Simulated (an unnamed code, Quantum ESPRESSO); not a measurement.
# Basis and cost in pwcond: vacuum gap of 4.5 Å between two Li(100) faces, part 3 of 4

How small a basis still gives the transmission? The junction: vacuum gap of 4.5 Å between two Li(100) faces.

Quantum ESPRESSO 7.5; plane-wave DFT, PBE, GBRV ultrasoft pseudopotentials; cross-check by the unnamed code with PAW datasets.

So far. Step 2 (Self-consistent run): The run needed 34 iterations to bring the estimated error under 1e-07 Ry; the largest force on any atom, held or free, is 0.22 eV/Å.

**4. Transmission with pwcond.x: ewind 6 Ry, epsproj 1e-07, nz1 11**

Level of this step: transmission by pwcond, lead and junction from one cell; plane-wave DFT, PBE, GBRV ultrasoft pseudopotentials (Quantum ESPRESSO).

prefixt takes both regions from one run: the lead from 0 to bdl, the scattering region from bdl to bds (units of alat). ikind = 1 puts the same lead on both sides. The program's T_tot counts both spins in a run without spin; the tables below give T per spin.

Contents of w6_p1e-07_n11.in:

```
&inputcond
  outdir = './out'
  prefixt = 'scf'
  tran_file = 'w6_p1e-07_n11.dat'
  bdl = 2.0000000000
  bds = 8.8081395349
  ikind = 1
  ewind = 6.0
  epsproj = 1e-07
  nz1 = 11
  energy0 = 0.4
  denergy = -0.4
/
10
  0.00000000 0.00000000 0.02777778
  0.00000000 0.16666667 0.11111111
  0.00000000 0.33333333 0.11111111
  0.00000000 0.50000000 0.05555556
  0.16666667 0.16666667 0.11111111
  0.16666667 0.33333333 0.22222222
  0.16666667 0.50000000 0.11111111
  0.33333333 0.33333333 0.11111111
  0.33333333 0.50000000 0.11111111
  0.50000000 0.50000000 0.02777778
3
```

The run is started by

```console
$ OMP_NUM_THREADS=1 mpirun -n 4 pwcond.x -in w6_p1e-07_n11.in > w6_p1e-07_n11.out
```

Output:

```text
[banner, memory and clock lines left out]
Program PWCOND v.7.5 starts

          URL

     ./out/scf.save/

     IMPORTANT: XC functional enforced from input :
     Exchange-correlation= PBE
                           (   1   4   3   4   0   0   0)
     Any further DFT definition will be discarded
     Please, verify this is what you really want

     Reading collected, re-writing distributed wavefunctions

===== INPUT FILE containing all the regions =====

     GEOMETRY:

     lattice parameter (alat)  =       6.5007  a.u.
     the volume                =    2419.6699 (a.u.)^3
     the cross section         =      42.2586 (a.u.)^2
     l of the unit cell        =       8.8081 (alat)
     number of atoms/cell      =           16
     number of atomic types    =            1

     crystal axes: (cart. coord. in units of alat)
               a(1) = (  1.0000  0.0000  0.0000 )
               a(2) = (  0.0000  1.0000  0.0000 )
               a(3) = (  0.0000  0.0000  8.8081 )

   Cartesian axes

     site n.     atom                  positions (alat units)
          1        Li     tau(  1)=(  0.0000  0.0000  8.8081  )
          2        Li     tau(  2)=(  0.5000  0.5000  0.5000  )
          3        Li     tau(  3)=(  0.0000  0.0000  1.0000  )
          4        Li     tau(  4)=(  0.5000  0.5000  1.5000  )
          5        Li     tau(  5)=(  0.0000  0.0000  2.0000  )
          6        Li     tau(  6)=(  0.5000  0.5000  2.5000  )
          7        Li     tau(  7)=(  0.0000  0.0000  3.0000  )
          8        Li     tau(  8)=(  0.5000  0.5000  3.5000  )
          9        Li     tau(  9)=(  0.0000  0.0000  4.8081  )
         10        Li     tau( 10)=(  0.5000  0.5000  5.3081  )
         11        Li     tau( 11)=(  0.0000  0.0000  5.8081  )
         12        Li     tau( 12)=(  0.5000  0.5000  6.3081  )
         13        Li     tau( 13)=(  0.0000  0.0000  6.8081  )
         14        Li     tau( 14)=(  0.5000  0.5000  7.3081  )
         15        Li     tau( 15)=(  0.0000  0.0000  7.8081  )
         16        Li     tau( 16)=(  0.5000  0.5000  8.3081  )

     nr1s                      =           27
     nr2s                      =           27
     nr3s                      =          240
     nr1sx                     =           27
     nr2sx                     =           27
     nr3sx                     =          240
     nr1                       =           30
     nr2                       =           30
     nr3                       =          270
     nr1x                      =           30
     nr2x                      =           30
     nr3x                      =          270

 _______________________________
  Radii of nonlocal spheres:

     type       ibeta     ang. mom.          radius (alat units)
       Li         1         0                    0.3102
       Li         2         0                    0.3102
       Li         3         0                    0.3102
       Li         4         1                    0.3102
       Li         5         1                    0.3102
----- General information -----

--- T calc. with identical leads (ikind=1) ---

     nrx                       =           27
     nry                       =           27
     nz1                       =           11

     energy0               =         4.0E-01
     denergy               =        -4.0E-01
     nenergy               =          3
     ecut2d                =         4.0E+01
     ewind                 =         6.0E+00
     epsproj               =         1.0E-07

     number of k_|| points=   10
                       cryst. coord.
        k(    1) = (   0.0000000   0.0000000), wk =   0.0277778
        k(    2) = (   0.0000000   0.1666667), wk =   0.1111111
        k(    3) = (   0.0000000   0.3333333), wk =   0.1111111
        k(    4) = (   0.0000000   0.5000000), wk =   0.0555556
        k(    5) = (   0.1666667   0.1666667), wk =   0.1111111
        k(    6) = (   0.1666667   0.3333333), wk =   0.2222222
        k(    7) = (   0.1666667   0.5000000), wk =   0.1111111
        k(    8) = (   0.3333333   0.3333333), wk =   0.1111111
        k(    9) = (   0.3333333   0.5000000), wk =   0.1111111
        k(   10) = (   0.5000000   0.5000000), wk =   0.0277778
----- Information about left/right lead -----

     nocros                   =            9
     noins                    =           27
     norb                     =           45
     norbf                    =          117
     nrz                      =           54

      iorb      type   ibeta   ang. mom.   m       position (alat)
        1        1       1        0        1   taunew(   1)=(  0.0000  0.0000  0.0000)
        2        1       2        0        1   taunew(   2)=(  0.0000  0.0000  0.0000)
        3        1       3        0        1   taunew(   3)=(  0.0000  0.0000  0.0000)
        4        1       4        1        1   taunew(   4)=(  0.0000  0.0000  0.0000)
        5        1       4        1        2   taunew(   5)=(  0.0000  0.0000  0.0000)
        6        1       4        1        3   taunew(   6)=(  0.0000  0.0000  0.0000)
        7        1       5        1        1   taunew(   7)=(  0.0000  0.0000  0.0000)
        8        1       5        1        2   taunew(   8)=(  0.0000  0.0000  0.0000)
        9        1       5        1        3   taunew(   9)=(  0.0000  0.0000  0.0000)
       10        1       1        0        1   taunew(  10)=(  0.5000  0.5000  0.5000)
       11        1       2        0        1   taunew(  11)=(  0.5000  0.5000  0.5000)
       12        1       3        0        1   taunew(  12)=(  0.5000  0.5000  0.5000)
       13        1       4        1        1   taunew(  13)=(  0.5000  0.5000  0.5000)
       14        1       4        1        2   taunew(  14)=(  0.5000  0.5000  0.5000)
       15        1       4        1        3   taunew(  15)=(  0.5000  0.5000  0.5000)
       16        1       5        1        1   taunew(  16)=(  0.5000  0.5000  0.5000)
       17        1       5        1        2   taunew(  17)=(  0.5000  0.5000  0.5000)
       18        1       5        1        3   taunew(  18)=(  0.5000  0.5000  0.5000)
       19        1       1        0        1   taunew(  19)=(  0.0000  0.0000  1.0000)
       20        1       2        0        1   taunew(  20)=(  0.0000  0.0000  1.0000)
       21        1       3        0        1   taunew(  21)=(  0.0000  0.0000  1.0000)
       22        1       4        1        1   taunew(  22)=(  0.0000  0.0000  1.0000)
       23        1       4        1        2   taunew(  23)=(  0.0000  0.0000  1.0000)
       24        1       4        1        3   taunew(  24)=(  0.0000  0.0000  1.0000)
[...]
67        1       4        1        1   taunew(  67)=(  0.5000  0.5000  4.3081)
       68        1       4        1        2   taunew(  68)=(  0.5000  0.5000  4.3081)
       69        1       4        1        3   taunew(  69)=(  0.5000  0.5000  4.3081)
       70        1       5        1        1   taunew(  70)=(  0.5000  0.5000  4.3081)
       71        1       5        1        2   taunew(  71)=(  0.5000  0.5000  4.3081)
       72        1       5        1        3   taunew(  72)=(  0.5000  0.5000  4.3081)
       73        1       1        0        1   taunew(  73)=(  0.0000  0.0000  4.8081)
       74        1       2        0        1   taunew(  74)=(  0.0000  0.0000  4.8081)
       75        1       3        0        1   taunew(  75)=(  0.0000  0.0000  4.8081)
       76        1       4        1        1   taunew(  76)=(  0.0000  0.0000  4.8081)
       77        1       4        1        2   taunew(  77)=(  0.0000  0.0000  4.8081)
       78        1       4        1        3   taunew(  78)=(  0.0000  0.0000  4.8081)
       79        1       5        1        1   taunew(  79)=(  0.0000  0.0000  4.8081)
       80        1       5        1        2   taunew(  80)=(  0.0000  0.0000  4.8081)
       81        1       5        1        3   taunew(  81)=(  0.0000  0.0000  4.8081)
       82        1       1        0        1   taunew(  82)=(  0.5000  0.5000  5.3081)
       83        1       2        0        1   taunew(  83)=(  0.5000  0.5000  5.3081)
       84        1       3        0        1   taunew(  84)=(  0.5000  0.5000  5.3081)
       85        1       4        1        1   taunew(  85)=(  0.5000  0.5000  5.3081)
       86        1       4        1        2   taunew(  86)=(  0.5000  0.5000  5.3081)
       87        1       4        1        3   taunew(  87)=(  0.5000  0.5000  5.3081)
       88        1       5        1        1   taunew(  88)=(  0.5000  0.5000  5.3081)
       89        1       5        1        2   taunew(  89)=(  0.5000  0.5000  5.3081)
       90        1       5        1        3   taunew(  90)=(  0.5000  0.5000  5.3081)
       91        1       1        0        1   taunew(  91)=(  0.0000  0.0000  5.8081)
       92        1       2        0        1   taunew(  92)=(  0.0000  0.0000  5.8081)
       93        1       3        0        1   taunew(  93)=(  0.0000  0.0000  5.8081)
       94        1       4        1        1   taunew(  94)=(  0.0000  0.0000  5.8081)
       95        1       4        1        2   taunew(  95)=(  0.0000  0.0000  5.8081)
       96        1       4        1        3   taunew(  96)=(  0.0000  0.0000  5.8081)
       97        1       5        1        1   taunew(  97)=(  0.0000  0.0000  5.8081)
       98        1       5        1        2   taunew(  98)=(  0.0000  0.0000  5.8081)
       99        1       5        1        3   taunew(  99)=(  0.0000  0.0000  5.8081)
      100        1       1        0        1   taunew( 100)=(  0.5000  0.5000  6.3081)
      101        1       2        0        1   taunew( 101)=(  0.5000  0.5000  6.3081)
      102        1       3        0        1   taunew( 102)=(  0.5000  0.5000  6.3081)
      103        1       4        1        1   taunew( 103)=(  0.5000  0.5000  6.3081)
      104        1       4        1        2   taunew( 104)=(  0.5000  0.5000  6.3081)
      105        1       4        1        3   taunew( 105)=(  0.5000  0.5000  6.3081)
      106        1       5        1        1   taunew( 106)=(  0.5000  0.5000  6.3081)
      107        1       5        1        2   taunew( 107)=(  0.5000  0.5000  6.3081)
      108        1       5        1        3   taunew( 108)=(  0.5000  0.5000  6.3081)
      109        1       1        0        1   taunew( 109)=(  0.0000  0.0000  6.8081)
      110        1       2        0        1   taunew( 110)=(  0.0000  0.0000  6.8081)
      111        1       3        0        1   taunew( 111)=(  0.0000  0.0000  6.8081)
      112        1       4        1        1   taunew( 112)=(  0.0000  0.0000  6.8081)
      113        1       4        1        2   taunew( 113)=(  0.0000  0.0000  6.8081)
      114        1       4        1        3   taunew( 114)=(  0.0000  0.0000  6.8081)
      115        1       5        1        1   taunew( 115)=(  0.0000  0.0000  6.8081)
      116        1       5        1        2   taunew( 116)=(  0.0000  0.0000  6.8081)
      117        1       5        1        3   taunew( 117)=(  0.0000  0.0000  6.8081)
 ngper, shell number =          137          22
 ngper, n2d =          137         118
---  E-Ef =    0.4000000  k =    0.0000000   0.0000000
---  ie =          1  ik =          1
 Nchannels of the left tip =            1
 Right moving states:
   k1(2pi/a)   k2(2pi/a)   E-Ef (eV)
   0.2772533   0.0000064   0.4000000
 Left moving states:
   k1(2pi/a)   k2(2pi/a)   E-Ef (eV)
  -0.2772534   0.0000064   0.4000000

 to transmit
 Band j to band i transmissions and reflections:
    j         i     |T_ij|^2    |R_ij|^2

    1 -->     1     0.99338     0.00662
   Total T_j, R_j =    0.99338  0.00662

E-Ef(ev), T(x2 spins) =    0.4000000   1.9867681
---  E-Ef =    0.0000000  k =    0.0000000   0.0000000
---  ie =          2  ik =          1
 Nchannels of the left tip =            1
 Right moving states:
   k1(2pi/a)   k2(2pi/a)   E-Ef (eV)
   0.2127261   0.0000070   0.0000000
 Left moving states:
   k1(2pi/a)   k2(2pi/a)   E-Ef (eV)
  -0.2127262   0.0000070   0.0000000

 to transmit
 Band j to band i transmissions and reflections:
    j         i     |T_ij|^2    |R_ij|^2

    1 -->     1     0.96685     0.03315
   Total T_j, R_j =    0.96685  0.03315

E-Ef(ev), T(x2 spins) =    0.0000000   1.9337009
---  E-Ef =   -0.4000000  k =    0.0000000   0.0000000
---  ie =          3  ik =          1
 Nchannels of the left tip =            1
 Right moving states:
   k1(2pi/a)   k2(2pi/a)   E-Ef (eV)
   0.1443438   0.0000076  -0.4000000
 Left moving states:
   k1(2pi/a)   k2(2pi/a)   E-Ef (eV)
  -0.1443438   0.0000076  -0.4000000

 to transmit
 Band j to band i transmissions and reflections:
    j         i     |T_ij|^2    |R_ij|^2

    1 -->     1     0.89520     0.10480
   Total T_j, R_j =    0.89520  0.10480

E-Ef(ev), T(x2 spins) =   -0.4000000   1.7904024
 ngper, shell number =          137          75
 ngper, n2d =          137         116
[... further energies and points left out ...]
---  E-Ef =    0.4000000  k =    0.5000000   0.5000000
---  ie =          1  ik =         10
 Nchannels of the left tip =            2
 Right moving states:
   k1(2pi/a)   k2(2pi/a)   E-Ef (eV)
   0.2287550  -0.0000011   0.4000000
   0.2287550  -0.0000011   0.4000000
 Left moving states:
   k1(2pi/a)   k2(2pi/a)   E-Ef (eV)
  -0.2287550  -0.0000011   0.4000000
  -0.2287550  -0.0000011   0.4000000

 to transmit
 Band j to band i transmissions and reflections:
    j         i     |T_ij|^2    |R_ij|^2

    1 -->     1     0.00205     0.30458
    1 -->     2     0.00000     0.69338
   Total T_j, R_j =    0.00205  0.99795

    2 -->     1     0.00000     0.69338
    2 -->     2     0.00205     0.30458
   Total T_j, R_j =    0.00205  0.99795

E-Ef(ev), T(x2 spins) =    0.4000000   0.0081872
---  E-Ef =    0.0000000  k =    0.5000000   0.5000000
---  ie =          2  ik =         10
 Nchannels of the left tip =            0
 Right moving states:
   k1(2pi/a)   k2(2pi/a)   E-Ef (eV)
 Left moving states:
   k1(2pi/a)   k2(2pi/a)   E-Ef (eV)

 to transmit
          E-Ef(ev), T =    0.0000000   0.0000000
---  E-Ef =   -0.4000000  k =    0.5000000   0.5000000
---  ie =          3  ik =         10
 Nchannels of the left tip =            0
 Right moving states:
   k1(2pi/a)   k2(2pi/a)   E-Ef (eV)
 Left moving states:
   k1(2pi/a)   k2(2pi/a)   E-Ef (eV)

 to transmit
          E-Ef(ev), T =   -0.4000000   0.0000000
   T_tot     0.40000      0.90524E+00
   T_tot     0.00000      0.68832E+00
   T_tot    -0.40000      0.51990E+00

Note: The following floating-point exceptions are signalling: IEEE_UNDERFLOW_FLAG
Note: The following floating-point exceptions are signalling: IEEE_UNDERFLOW_FLAG
Note: The following floating-point exceptions are signalling: IEEE_UNDERFLOW_FLAG
Note: The following floating-point exceptions are signalling: IEEE_UNDERFLOW_FLAG
```

Read from the output:

```
conductance : 0.3442 G₀
```

Per spin; mean over the k mesh across the current. Table of open channels, zone mean by energy, zero at the Fermi level:

```csv
energy (eV),"open channels, zone mean"
-0.400,1.03
0.000,1.25
0.400,1.19
```

Per spin; mean over the k mesh across the current. Table of transmission, zone mean by energy, zero at the Fermi level:

| energy (eV) | transmission, zone mean |
| --- | --- |
| -0.400 | 0.260 |
| 0.000 | 0.344 |
| 0.400 | 0.453 |

At 0.000 eV; k in fractions of b1, b2. Transmission by k point:

| k1 | k2 | weight | t | channels |
| --- | --- | --- | --- | --- |
| 0 | 0 | 0.02778 | 0.9668 | 1 |
| 0 | 0.1667 | 0.1111 | 0.8989 | 1 |
| 0 | 0.3333 | 0.1111 | 0.4862 | 1 |
| 0 | 0.5 | 0.05556 | 0.06085 | 2 |
| 0.1667 | 0.1667 | 0.1111 | 0.7772 | 1 |
| 0.1667 | 0.3333 | 0.2222 | 0.2697 | 1 |
| 0.1667 | 0.5 | 0.1111 | 0.04359 | 2 |
| 0.3333 | 0.3333 | 0.1111 | 0.0674 | 1 |
| 0.3333 | 0.5 | 0.1111 | 0.01274 | 2 |
| 0.5 | 0.5 | 0.02778 | 0 | 0 |

**5. The open system: ewind 4 Ry, epsproj 1e-05, nz1 7**

w4_p1e-05_n7.in is the input of step 4 with these lines changed:

```diff
@@ -3,3 +3,3 @@
   prefixt = 'scf'
-  tran_file = 'w6_p1e-07_n11.dat'
+  tran_file = 'w4_p1e-05_n7.dat'
   bdl = 2.0000000000
@@ -7,5 +7,5 @@
   ikind = 1
-  ewind = 6.0
-  epsproj = 1e-07
-  nz1 = 11
+  ewind = 4.0
+  epsproj = 1e-05
+  nz1 = 7
   energy0 = 0.4
```

The run is started by

```console
$ OMP_NUM_THREADS=1 mpirun -n 4 pwcond.x -in w4_p1e-05_n7.in > w4_p1e-05_n7.out
```

Output:

```text
[banner, memory and clock lines left out]
Program PWCOND v.7.5 starts
[citation notice left out]

[...]
./out/scf.save/

     IMPORTANT: XC functional enforced from input :
     Exchange-correlation= PBE
                           (   1   4   3   4   0   0   0)
     Any further DFT definition will be discarded
     Please, verify this is what you really want

     Reading collected, re-writing distributed wavefunctions

===== INPUT FILE containing all the regions =====

     GEOMETRY:

     lattice parameter (alat)  =       6.5007  a.u.
[...]
Nchannels of the left tip =            0
 Right moving states:
   k1(2pi/a)   k2(2pi/a)   E-Ef (eV)
 Left moving states:
   k1(2pi/a)   k2(2pi/a)   E-Ef (eV)

 to transmit
          E-Ef(ev), T =    0.0000000   0.0000000
---  E-Ef =   -0.4000000  k =    0.5000000   0.5000000
---  ie =          3  ik =         10
 Nchannels of the left tip =            0
 Right moving states:
   k1(2pi/a)   k2(2pi/a)   E-Ef (eV)
 Left moving states:
   k1(2pi/a)   k2(2pi/a)   E-Ef (eV)

 to transmit
          E-Ef(ev), T =   -0.4000000   0.0000000
   T_tot     0.40000      0.90521E+00
   T_tot     0.00000      0.68910E+00
   T_tot    -0.40000      0.51985E+00

[...]
```

Read from the output:

- transmission at the Fermi level, one spin: 0.3446
- conductance: 0.3446 G₀

Per spin; mean over the k mesh across the current. Open channels, zone mean against energy, zero at the Fermi level:

| energy (eV) | open channels, zone mean |
| --- | --- |
| -0.400 | 1.03 |
| 0.000 | 1.25 |
| 0.400 | 1.19 |

Per spin; mean over the k mesh across the current. Transmission, zone mean against energy, zero at the Fermi level:

```
energy (eV)  transmission, zone mean
     -0.400                    0.260
      0.000                    0.345
      0.400                    0.453
```

At 0.000 eV; k in fractions of b1, b2. Transmission by k point:

```
    k1      k2   weight        t  channels
     0       0  0.02778   0.9669         1
     0  0.1667   0.1111    0.899         1
     0  0.3333   0.1111   0.4861         1
     0     0.5  0.05556  0.06077         2
0.1667  0.1667   0.1111   0.7772         1
0.1667  0.3333   0.2222   0.2715         1
0.1667     0.5   0.1111  0.04357         2
0.3333  0.3333   0.1111  0.06736         1
0.3333     0.5   0.1111  0.01272         2
   0.5     0.5  0.02778        0         0
```

T at the Fermi level is 0.3446 against 0.3442 in the largest basis.

[end of part 3 of 4]

[Logs are printed without paths, hosts, clocks, repeated set-up lines and the standing remarks that a program may print on its own settings, such as how far it seeks lower states.]

[Hosts, paths, dates, database ids (printed as entryN), source tags and the programs' standing remarks are cut or masked in the printed files.]

[Maps of the electrostatic potential energy from the unnamed code leave out the sawtooth potential of an applied field or a dipole correction, so their vacuum need not be flat; planar profiles and work functions include it.]
